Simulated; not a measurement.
# Simulated STM of 1T-MnSTe, 2 layers, AA, part 2 of 3

What would an STM show on 1T-MnSTe, 2 layers, AA at several biases?

Plane-wave DFT, r2SCAN-D4, built-in PAW (the session's first sound run).

So far. Step 2 (Relaxation): The lattice constant a goes from 3.555 to 3.559 Å.

In doubt: warnings of the run leave room for a lower electronic state, so energies may not be the lowest and differences between runs may mislead.

## 3. Band densities for the images

This step: plane-wave DFT, r2SCAN-D4, built-in PAW; Tersoff-Hamann images.

In the Tersoff-Hamann model the current follows the density of the states between the Fermi level and the bias, at the tip's place. That density is a faint tail, so the mesh is dense, empty bands are added and converged tightly, and narrow windows give the spectrum.

The cell differs from the one that the last finished run ended in (c 48.372 → 26.109 Å).

The input, input.yaml:

```yaml
crystal:
  lattice:
    - [3.5594490224, 0.0, 0.0]
    - [-1.7797245112, 3.0825732769, 0.0]
    - [0.0, 0.0, 26.1092874455]
  atoms:
    - { symbol: Te, position: [0.6666666667, 0.3333333333, 0.3255546524], spin: -0.19 }
    - { symbol: Mn, position: [0.0, 0.0, 0.3927199939], spin: 3.33 }
    - { symbol: S, position: [0.3333333333, 0.6666666667, 0.4374242851], spin: -0.04 }
    - { symbol: Te, position: [0.6666666667, 0.3333333333, 0.5633651317], spin: 0.19 }
    - { symbol: Mn, position: [0.0, 0.0, 0.6299842735], spin: -3.25 }
    - { symbol: S, position: [0.3333333333, 0.6666666667, 0.6744453476], spin: 0.06 }
magnetization:
  spin_polarized: true
kpoints:
  mp_grid: { grid: [18, 18, 1] }
hamiltonian:
  xc: r2scan
  dispersion: d4
scf:
  occupations: { method: fermi_dirac, width: 0.05 }
  convergence: { dr2_threshold: 1.0e-09 }
  n_extra_bands: 13
efield:
  axis: 3
  dipole_correction: true
  ramp_position: 0.97
  ramp_width: 0.06
output:
  band_densities:
    - { e_range: [-1.2, 0] }
    - { e_range: [-2.0, 0] }
    - { e_range: [-2.8, 0] }
    - { e_range: [0, 1.2] }
    - { e_range: [0, 2.0] }
    - { e_range: [0, 2.8] }
    - { e_range: [-3.0, -2.8] }
    - { e_range: [-2.8, -2.6] }
    - { e_range: [-2.6, -2.4] }
    - { e_range: [-2.4, -2.2] }
    - { e_range: [-2.2, -2.0] }
    - { e_range: [-2.0, -1.8] }
    - { e_range: [-1.8, -1.6] }
    - { e_range: [-1.6, -1.4] }
    - { e_range: [-1.4, -1.2] }
    - { e_range: [-1.2, -1.0] }
    - { e_range: [-1.0, -0.8] }
    - { e_range: [-0.8, -0.6] }
    - { e_range: [-0.6, -0.4] }
    - { e_range: [-0.4, -0.2] }
    - { e_range: [-0.2, 0.0] }
    - { e_range: [0.0, 0.2] }
    - { e_range: [0.2, 0.4] }
    - { e_range: [0.4, 0.6] }
    - { e_range: [0.6, 0.8] }
    - { e_range: [0.8, 1.0] }
    - { e_range: [1.0, 1.2] }
    - { e_range: [1.2, 1.4] }
    - { e_range: [1.4, 1.6] }
    - { e_range: [1.6, 1.8] }
    - { e_range: [1.8, 2.0] }
    - { e_range: [2.0, 2.2] }
    - { e_range: [2.2, 2.4] }
    - { e_range: [2.4, 2.6] }
    - { e_range: [2.6, 2.8] }
    - { e_range: [2.8, 3.0] }
  band_residual_tolerance: 0.0001
  dos: { projected: true, e_range: [-5, 4] }
  write_potential: true
  write_density: true
  volumetric_format: npy
```

Command:

```
$ dft run input.yaml --threads 4 --pin off --max-ram 6144MiB --backend cpu --events-out ev --progress --plain --runs-dir out
```

Numbers of over 12 decimals in the logs are rounded to 6 here.

Log:

```text
[...]
Crystal: 6 atoms, lattice volume = 286.478 Å³
Basis set: ecut = 500 eV, 7367 PW (Γ), exchange–correlation on 108×108×768 points (64 copies of the dense FFT grid, shifted against one another)
Bands: 50, of which v1, the nominal top of the filled ones, is band 37 counted from 1 (36 counted from 0)
Symmetry: 6 space group operations
k-points: 37 of 324 (time reversal used)
[...]
Starting moments: Σ|m| = 7.06 μB on 6 of 6 sites
[...]
SCF iter   1: F=—  HF=-23611.916454 eV  |F-HF|=—  |Δ(HF+E_count)|=         —  Δρ=1.77e-2 (↑1.77e-2 ↓1.73e-2)  dr2=3.54e0  dr2_τ=3.80e-2  dr2_m=4.69e-1  M=0.042 μB ∫|m|=7.656 μB  β_m=0.45  ethr=2.11e-3  p=-0.000 e·Å  D=-5.10e-8 V/Å  ΔV_dip=0.00 eV  dr2_dipole=1.08e0  V_vac-E_F(+/−)=5.99/5.99 eV  ⟨swp⟩=3.5  Hψ=26973  notcnv=0
[...]
efield: sawtooth ramp at fractional position 0.9700 (set: `efield.ramp_position`, or a place that a band, a saddle search or an elastic batch's reference lends), width 0.0600; the density the first Hamiltonian is built on has a dipole p = -0.000 e·Å; the dipole correction subtracts the counter field D = -5.10e-8 V/Å, which shifts the + side's vacuum level by +0.00 eV against the − side's; the planar-averaged density in the ramp window peaks in size at 2.5e-7 e/Å³
[...]
SCF iter   2: F=—  HF=-23610.560150 eV  |F-HF|=—  |Δ(HF+E_count)|=    1.36e0  Δρ=1.02e-2 (↑9.90e-3 ↓1.02e-2)  dr2=3.88e-1  dr2_τ=1.88e-2  dr2_m=1.71e-1  M=0.062 μB ∫|m|=7.603 μB  β_m=1.00  ethr=2.11e-3  p=-0.052 e·Å  D=-3.30e-2 V/Å  ΔV_dip=0.86 eV  dr2_dipole=8.22e-4  V_vac-E_F(+/−)=5.49/4.62 eV  ⟨swp⟩=3.9  Hψ=8145  notcnv=0  defer=429  κ⁻¹=1.0e0(r=1)
[...]
SCF iter  20: F=-23613.277134 eV  HF=-23613.277134 eV  |F-HF|=5.17e-10  |Δ(HF+E_count)|=  1.42e-10  Δρ=8.30e-8 (↑5.94e-8 ↓8.30e-8)  dr2=3.66e-10  dr2_τ=3.21e-13  dr2_m=2.55e-12  M=0.117 μB ∫|m|=8.043 μB  ethr=1.00e-12  p=-0.082 e·Å  D=-5.16e-2 V/Å  ΔV_dip=1.35 eV  dr2_dipole=9.61e-11  V_vac-E_F(+/−)=5.97/4.63 eV  ⟨swp⟩=7.5  Hψ=10659  notcnv=0
SCF 1 converged in 20 iterations: F = -23613.277134 eV  dr2 = 3.66e-10
[...]
WARN: an SCF from ferrimagnetic starting moments (-0.19, -3.42, -0.04, 0.19, -3.36, 0.06 Bohr magnetons, atom by atom) was not made, by what the run has read of turns of its moments that order reads lower: the deck asks for what bars it, or types moments that do (magnetization.spin_polarized, in the input reference, names some of the keys), or the run goes by scf.lower_state_search: light, the default, which as a rule tries one only behind a close that has lost an order of both signs, or on which an open d or half-filled 4f shell of a PAW file has lost a moment that was set nearer to Hund's than to what is left; [rest of the remark cut]
[...]
this state was not tested for a lower state beside it, because the mixer in use, unlike msr1, does not test its closes by its own steps (another_mixer; see scf.mixing.algorithm and scf.lower_state_search)
SCF converged after 20 iterations
[...]
Magnetization: 0.1172 μB (37.0586 up, 36.9414 down)
Absolute magnetization: 8.0468 μB (∫|ρ↑−ρ↓|, with the PAW one-centre terms)
[...]
Per-site moments (μB) at R_I (Å): [(-0.191999, 1.114397), (3.309422, 0.974895), (-0.041623, 0.974895), (0.196229, 1.110588), (-3.246047, 0.973604), (0.065607, 0.973604)]
Free energy (F): -23613.277134 eV
[...]
Internal energy: -23613.260084 eV  (E = F + TS)
E sigma→0 (E₀):  -23613.268609 eV
Entropy (-TS):   -0.017050 eV (-2.842 meV/atom)
Fermi energy:    1.510831 eV
Dipole field:    D = -0.051633 V/Å  (p = -0.081744 e·Å, saw-weighted, corrected)
Work function:   Φ+ = 5.9744 eV   Φ− = 4.6263 eV
Levels:          The Fermi level and band energies are counted from a zero that moves with the ramp; work functions are not
[...]
--- Band table (eV; the first three rows and the last of 74) ---
  k-point 0 ↑: bands = [... 33 lower, 1.7479, 1.7479, 2.1361, 2.1361, 2.5984, 2.5984, 3.3712, 3.7836, ... 9 higher]
  k-point 1 ↑: bands = [... 33 lower, 1.6138, 1.6988, 1.7801, 1.9325, 2.6508, 2.7827, 3.4594, 3.4907, ... 9 higher]
  k-point 2 ↑: bands = [... 33 lower, 1.0267, 1.3823, 1.5294, 1.6237, 2.6626, 2.8189, 3.0527, 3.5691, ... 9 higher]
  k-point 36 ↓: bands = [... 33 lower, -0.9931, -0.9752, -0.8310, -0.4701, 1.3148, 2.5796, 3.0124, 3.0132, ... 9 higher]
--- Band densities, each state counted as filled ---
  window                                       electrons  max residual (eV)  cut levels
  e_range: [-1.2, 0]                 1.305556 + 1.435185             2.4e-6           0
  e_range: [-2, 0]                   3.299383 + 3.324074             3.1e-6           0
  e_range: [-2.8, 0]                 4.953704 + 5.138889             3.1e-6           0
  e_range: [0, 1.2]                  1.987654 + 2.135802             2.6e-5           0
  e_range: [0, 2]                    4.740741 + 4.814815             2.9e-5           0
  e_range: [0, 2.8]                  6.206790 + 6.466049             2.9e-5           0
  e_range: [-3, -2.8]                1.197531 + 1.197531             1.0e-6           0
  e_range: [-2.8, -2.6]              0.287037 + 0.500000             8.9e-7           0
  e_range: [-2.6, -2.4]              0.626543 + 0.327160             8.9e-7           0
  e_range: [-2.4, -2.2]              0.271605 + 0.506173             2.3e-6           0
  e_range: [-2.2, -2]                0.469136 + 0.481481             3.1e-6           0
  e_range: [-2, -1.8]                0.512346 + 0.500000             3.0e-6           0
  e_range: [-1.8, -1.6]              0.564815 + 0.555556             3.0e-6           0
  e_range: [-1.6, -1.4]              0.462963 + 0.481481             2.8e-6           0
  e_range: [-1.4, -1.2]              0.453704 + 0.351852             3.1e-6           0
  e_range: [-1.2, -1]                0.296296 + 0.314815             2.4e-6           0
  e_range: [-1, -0.8]                0.166667 + 0.259259             2.3e-6           0
  e_range: [-0.8, -0.6]              0.243827 + 0.243827             2.0e-6           0
  e_range: [-0.6, -0.4]              0.191358 + 0.166667             1.7e-6           0
  e_range: [-0.4, -0.2]              0.296296 + 0.203704             1.8e-6           0
  e_range: [-0.2, 0]                 0.111111 + 0.246914             1.7e-6           0
  e_range: [0, 0.2]                  0.277778 + 0.074074             2.2e-6           0
  e_range: [0.2, 0.4]                0.302469 + 0.259259             6.5e-6           0
  e_range: [0.4, 0.6]                0.203704 + 0.253086             5.0e-6           0
  e_range: [0.6, 0.8]                0.219136 + 0.305556             2.2e-5           0
  e_range: [0.8, 1]                  0.533951 + 0.453704             2.6e-5           0
  e_range: [1, 1.2]                  0.450617 + 0.790123             1.6e-5           0
  e_range: [1.2, 1.4]                0.675926 + 0.462963             2.2e-5           0
  e_range: [1.4, 1.6]                0.283951 + 0.416667             2.1e-5           0
  e_range: [1.6, 1.8]                0.854938 + 0.935185             2.6e-5           0
  e_range: [1.8, 2]                  0.938272 + 0.864198             2.9e-5           0
  e_range: [2, 2.2]                  0.240741 + 0.302469             1.4e-5           0
  e_range: [2.2, 2.4]                0.327160 + 0.283951             2.4e-5           0
  e_range: [2.4, 2.6]                0.388889 + 0.481481             7.7e-6           0
  e_range: [2.6, 2.8]                0.509259 + 0.583333             8.9e-6           0
  e_range: [2.8, 3]                  0.645062 + 0.459877             1.4e-5           0
```

Elapsed: 2 min, on 4 threads of Arm Neoverse V2, shared host; peak memory 2.1 GiB; 8 min of CPU time.

The column dr2 measures how far the density is from self-consistency, as an energy; F and HF (Harris–Foulkes) agree once it is small.

Numbers from this step:

| Quantity | Value |
| --- | --- |
| energy at zero smearing | -23613.2686 eV |
| total moment | 0.1172 μB |
| site moments | -0.1920, 3.309, -0.04162, 0.1962, -3.246, 0.06561 μB |
| work function, upper face | 5.974 eV |
| work function, lower face | 4.626 eV |
| dipole along the normal | -0.08174 e·Å |
| decay constant at -1.2 V | 1.360 Å⁻¹ |
| decay constant at -2 V | 1.422 Å⁻¹ |
| decay constant at -2.8 V | 1.449 Å⁻¹ |
| decay constant at +1.2 V | 1.355 Å⁻¹ |
| decay constant at +2 V | 1.282 Å⁻¹ |
| decay constant at +2.8 V | 1.132 Å⁻¹ |
| step between the vacuum levels | 1.348 eV |

Tip height over the top atom over a1 and a2. Constant current at the density 1.880e-07 e/Å^3, sample bias +1.2 V.

Values in Å, 12 rows by 16 columns, each cell a mean:
```
4.971 4.976 4.984 4.995 5.005 5.014 5.020 5.023 5.022 5.018 5.010 5.001 4.990 4.980 4.974 4.970
4.979 4.988 5.000 5.013 5.024 5.033 5.039 5.039 5.035 5.027 5.016 5.004 4.991 4.980 4.975 4.974
4.990 5.002 5.016 5.031 5.042 5.048 5.051 5.048 5.041 5.030 5.015 5.002 4.989 4.980 4.977 4.980
5.001 5.015 5.030 5.043 5.052 5.056 5.056 5.049 5.039 5.025 5.009 4.996 4.984 4.979 4.980 4.987
5.009 5.024 5.037 5.048 5.054 5.055 5.050 5.041 5.028 5.013 4.998 4.986 4.978 4.977 4.983 4.994
5.013 5.026 5.037 5.044 5.047 5.044 5.037 5.025 5.012 4.997 4.984 4.976 4.972 4.976 4.985 4.997
5.011 5.021 5.029 5.033 5.032 5.027 5.018 5.006 4.994 4.982 4.972 4.968 4.969 4.975 4.985 4.997
5.004 5.011 5.015 5.016 5.013 5.007 4.998 4.988 4.979 4.970 4.965 4.964 4.968 4.975 4.984 4.994
4.994 4.997 4.998 4.997 4.993 4.988 4.982 4.976 4.971 4.967 4.966 4.967 4.971 4.976 4.982 4.988
4.982 4.983 4.983 4.982 4.981 4.979 4.977 4.975 4.974 4.973 4.973 4.974 4.975 4.977 4.979 4.981
4.973 4.973 4.974 4.976 4.979 4.981 4.984 4.985 4.986 4.986 4.985 4.984 4.981 4.979 4.976 4.974
4.969 4.971 4.974 4.981 4.987 4.994 4.999 5.003 5.004 5.002 4.999 4.994 4.987 4.980 4.974 4.971
```
Columns: a1 from 0 to 0.963; rows upwards: a2 from 0 to 0.963.

Tip height over the top atom over a1 and a2. Constant current at the density 5.900e-05 e/Å^3, sample bias +2 V, tip polarisation 0.4 along the up spin.

Ten even steps from '0' (2.84 Å) to '9' (3.17 Å):
```
000122345566666665543221000
001223455667777665543221000
012234566777877766543221000
122345677888888776543221000
223456778899988776543221111
234567789999998776543211111
345677899999998776543211112
455678999999998765543211123
456788999999988765432211223
566789999999987665432212234
567789999999877654322112234
567889999998876543322122334
567788999887765543221122345
567788888877655432211122345
566777777766554322111122345
566677776665443221111122344
555666665554332211111122334
455555555443322111111122334
444444444332221111111122233
333333333222211111111122223
222222222221111111111112222
222222111111222222222111111
111111111122222222222211111
000001111222333333322211110
000001112233344443332211100
000001123344455544433211000
000012234455555555443221000
```
Columns: a1 from 0 to 0.963; rows upwards: a2 from 0 to 0.963.

Tip height over the top atom over a1 and a2. Constant current at the density 4.157e-05 e/Å^3, sample bias -1.2 V, tip polarisation 0.4 along the up spin.

Values in Å, 12 rows by 16 columns, each cell a mean:
```
2.84 2.87 2.91 2.97 3.01 3.04 3.07 3.08 3.07 3.06 3.03 2.99 2.95 2.89 2.86 2.83
2.89 2.93 2.98 3.04 3.07 3.10 3.12 3.12 3.11 3.08 3.05 3.00 2.95 2.90 2.86 2.86
2.94 3.00 3.05 3.09 3.13 3.14 3.15 3.14 3.12 3.09 3.04 2.99 2.94 2.90 2.88 2.90
2.99 3.05 3.09 3.13 3.15 3.17 3.16 3.15 3.12 3.08 3.03 2.98 2.93 2.90 2.91 2.94
3.03 3.08 3.12 3.14 3.16 3.16 3.15 3.12 3.09 3.04 2.99 2.95 2.91 2.91 2.93 2.98
3.05 3.08 3.11 3.13 3.14 3.13 3.11 3.08 3.04 3.00 2.95 2.91 2.90 2.92 2.95 2.99
3.04 3.07 3.09 3.10 3.10 3.08 3.06 3.02 2.98 2.94 2.91 2.89 2.89 2.92 2.96 3.00
3.01 3.03 3.04 3.04 3.04 3.02 2.99 2.96 2.93 2.90 2.88 2.88 2.89 2.92 2.95 2.98
2.96 2.97 2.98 2.97 2.96 2.95 2.93 2.91 2.90 2.89 2.88 2.89 2.90 2.91 2.93 2.95
2.91 2.91 2.91 2.91 2.91 2.91 2.91 2.91 2.91 2.91 2.91 2.91 2.91 2.90 2.90 2.90
2.85 2.85 2.86 2.88 2.90 2.92 2.94 2.95 2.96 2.96 2.95 2.94 2.92 2.90 2.88 2.86
2.83 2.84 2.86 2.90 2.94 2.97 3.00 3.01 3.02 3.01 2.99 2.97 2.94 2.90 2.86 2.84
```
Columns: a1 from 0 to 0.963; rows upwards: a2 from 0 to 0.963.

Tip height over the top atom over a1 and a2. Constant current at the density 3.608e-07 e/Å^3, sample bias -2.8 V.

Ten even steps from '0' (4.95 Å) to '9' (5.06 Å):
```
000112334556666655433211000
001123445666776665443211000
011234556777777765543211000
112345667788887766543211000
123456678889888766543211111
234566788999988766543211111
334567889999988765433211112
345678899999988765433221223
456778999999987765432222223
456788999999887654332222233
566789999999876654322222234
567788999988776543322222334
567788888887765433222222334
566778888776654432221222344
566777777766544322211222344
556666666655433222111222334
455566655544332221111222334
444555544433322211111222333
334444433332222111111222233
333333333222221111111222223
222222222222222222222222222
111111112222222222222222211
111111111222222222222221111
000001112222333333322221110
000001112233334433332211100
000001123334444444333211000
000011233445555554433211000
```
Columns: a1 from 0 to 0.963; rows upwards: a2 from 0 to 0.963.

Density over a1 and a2. Constant height 5 Å over the top atom, sample bias +2.8 V, tip polarisation 0.4 along the up spin.

Ten even steps from '0' (2.20 × 1e-6 e/Å³) to '9' (2.41 × 1e-6 e/Å³):
```
000012234455555554432210000
000122344566666654432210000
001223455667776655432210000
012234566778877665432210000
122345677888887765432211001
223456778999987765432211111
234567789999987765432111111
344567899999987654432111112
345678999999987654322111122
456678999999876654322111223
456788999998876543221111223
456788999988765433221112233
456778888877654432211112234
456677777766544322111112234
456667776665443221111112234
455566665554332211111112233
444555554443322111111112233
344444444332221111111112223
333333333222211111111112222
222222222221111111111111222
222222211111111111111111111
111111111111111111111111111
000001111111222222221111111
000000111122222222222111100
000000111222333333222111000
000001112233344433322111000
000001223344444444332210000
```
Columns: a1 from 0 to 0.963; rows upwards: a2 from 0 to 0.963.

The local density of states 4 A over the top atom by energy, zero at the Fermi level; values in e/(Å³ eV):

| energy (eV) | mean over the cell | over S (atom 6) | over Mn (atom 5) |
| --- | --- | --- | --- |
| -2.90 | 1.1e-6 | 1.8e-6 | 7.2e-7 |
| -2.70 | 7.1e-7 | 1.3e-6 | 4.8e-7 |
| -2.30 | 4.4e-7 | 9.2e-7 | 2.7e-7 |
| -2.10 | 9.5e-7 | 2.3e-6 | 3.6e-7 |
| -1.70 | 3.2e-6 | 5.0e-6 | 2.1e-6 |
| -1.50 | 1.9e-6 | 3.4e-6 | 9.0e-7 |
| -1.30 | 2.6e-6 | 4.0e-6 | 1.8e-6 |
| -0.90 | 1.5e-6 | 2.3e-6 | 9.2e-7 |
| -0.70 | 5.7e-6 | 7.0e-6 | 5.1e-6 |
| -0.50 | 3.3e-6 | 4.4e-6 | 2.7e-6 |
| -0.10 | 2.2e-6 | 3.1e-6 | 1.7e-6 |
| 0.10 | 2.3e-7 | 2.5e-7 | 1.8e-7 |
| 0.50 | 4.0e-6 | 5.0e-6 | 3.7e-6 |
| 0.70 | 2.4e-6 | 3.3e-6 | 2.4e-6 |
| 0.90 | 2.3e-6 | 3.6e-6 | 1.9e-6 |
| 1.30 | 1.9e-6 | 2.4e-6 | 1.6e-6 |
| 1.50 | 7.3e-7 | 6.3e-7 | 8.4e-7 |
| 1.70 | 1.8e-6 | 2.1e-6 | 1.4e-6 |
| 2.10 | 1.3e-5 | 1.5e-5 | 1.1e-5 |
| 2.30 | 3.7e-6 | 5.8e-6 | 2.1e-6 |
| 2.70 | 1.7e-5 | 1.9e-5 | 1.7e-5 |
| 2.90 | 3.5e-6 | 2.8e-6 | 3.0e-6 |

Spin polarisation of the vacuum states at 4 A against energy, zero at the Fermi level:

| energy (eV) | mean over the cell | over S (atom 6) | over Mn (atom 5) |
| --- | --- | --- | --- |
| -2.90 | -0.0887 | -0.0878 | -0.0618 |
| -2.70 | -0.0636 | 0.0522 | -0.183 |
| -2.30 | 0.0169 | 0.0244 | -0.0879 |
| -2.10 | 0.437 | 0.557 | 0.114 |
| -1.70 | 0.168 | 0.0977 | 0.303 |
| -1.50 | 9.1e-4 | -0.0505 | 0.299 |
| -1.30 | 0.342 | 0.260 | 0.539 |
| -0.90 | -0.825 | -0.854 | -0.763 |
| -0.70 | -0.699 | -0.703 | -0.690 |
| -0.50 | -0.918 | -0.907 | -0.928 |
| -0.10 | -0.738 | -0.789 | -0.678 |
| 0.10 | -0.624 | -0.582 | -0.583 |
| 0.50 | -0.984 | -0.982 | -0.987 |
| 0.70 | -0.980 | -0.981 | -0.982 |
| 0.90 | -0.476 | -0.434 | -0.792 |
| 1.30 | 0.264 | 0.380 | 0.158 |
| 1.50 | -0.595 | -0.804 | -0.352 |
| 1.70 | 0.620 | 0.664 | 0.512 |
| 2.10 | 0.963 | 0.968 | 0.962 |
| 2.30 | 0.978 | 0.984 | 0.970 |
| 2.70 | 0.949 | 0.945 | 0.953 |
| 2.90 | 0.946 | 0.925 | 0.943 |

States from 0 to 2 eV. Table of planar mean of the window's density by height over the top atom:

| height over the top atom (Å) | planar mean of the window's density (e/Å³) |
| --- | --- |
| 1.50 | 0.00366 |
| 1.75 | 0.00186 |
| 2.00 | 9.4e-4 |
| 2.25 | 4.8e-4 |
| 2.50 | 2.4e-4 |
| 2.75 | 1.3e-4 |
| 3.00 | 6.5e-5 |
| 3.25 | 3.3e-5 |
| 3.50 | 1.7e-5 |
| 3.75 | 9.1e-6 |
| 4.00 | 4.8e-6 |
| 4.25 | 2.5e-6 |
| 4.50 | 1.3e-6 |
| 4.75 | 7.1e-7 |
| 5.00 | 3.8e-7 |
| 5.25 | 2.1e-7 |
| 5.50 | 1.1e-7 |
| 5.75 | 6.2e-8 |
| 6.00 | 3.4e-8 |
| 6.25 | 1.9e-8 |
| 6.50 | 1.1e-8 |
| 6.75 | 5.9e-9 |

Projected DOS per atom over height of the atomic layer and energy from the Fermi level. Layers: Te Mn S Te Mn S from below.

Ten even steps from '0' (0.00 states/eV) to '9' (3.62 states/eV), each cell a mean:
```
000000
000000
020131
041031
020150
190170
130140
131121
110111
101001
001101
100101
101201
312312
212212
211211
222253
374253
162051
011132
263243
223223
```
Columns: height of the atomic layer (Å) from 8.5 to 17.6 (not evenly spaced); rows upwards: energy from the Fermi level (eV) from -4.97 to 3.92.

Site moment by atom:

| atom | site moment (μB) |
| --- | --- |
| Te1 | -0.19 |
| Mn2 | 3.31 |
| S3 | -0.04 |
| Te4 | 0.20 |
| Mn5 | -3.25 |
| S6 | 0.07 |

Spin density in the ca plane at fractional y = 0.000, with atoms of Mn within 0.2 Å of it.

Ten even steps from '0' (-5.3 e/Å³) to '9' (5.2 e/Å³), each cell a mean:
```
55555555555555555555555688555555555555543124
55555555555555555555555555555555555555544444
55555555555555555555555555555555555555555445
55555555555555555555555555555555555555555555
55555555555555555555555555555555555555555555
55555555555555555555555555555555555555555555
55555555555555555555555555555555555555554444
55555555555555555555555566555555555555544334
55555555555555555555555699655555555555543003
```
Columns run along c (16.0 Å, from fractional 0.05 to 0.67 of the cell), rows up along a (3.6 Å). Atoms in or near the plane, at fractional coordinates: Mn at (0.39, 0.00), Mn at (0.63, 0.00).

Band density in the ca plane at fractional y = 0.000, with atoms of Mn within 0.2 Å of it.

Ten steps, logarithmic in the rise over the least value, from '0' (0.00 Å⁻³) to '9' (0.47 Å⁻³), each cell a mean:
```
00000000000000111236985210000001122369963100
00000000000001223334543211000012333445532211
00000000000012344433222222100123444432223322
00000000000012444432123333211134444432234432
00000000000013444432123333211234554421234433
00000000000012344432222332210134444432233332
00000000000011233333322221100123344443322221
00000000000001122235774210000011223357752110
00000000000000011137996210000000111379963100
```
Columns run along c (16.0 Å, from fractional 0.11 to 0.72 of the cell), rows up along a (3.6 Å). Atoms in or near the plane, at fractional coordinates: Mn at (0.39, 0.00), Mn at (0.63, 0.00).

(Part 2 of 3 ends here.)

[Logs are printed without paths, hosts, clocks, repeated set-up lines and the standing remarks that a program may print on its own settings, such as how far it seeks lower states.]

[Hosts, paths, dates, database ids (printed as entryN), source tags and the programs' standing remarks are cut or masked in the printed files.]
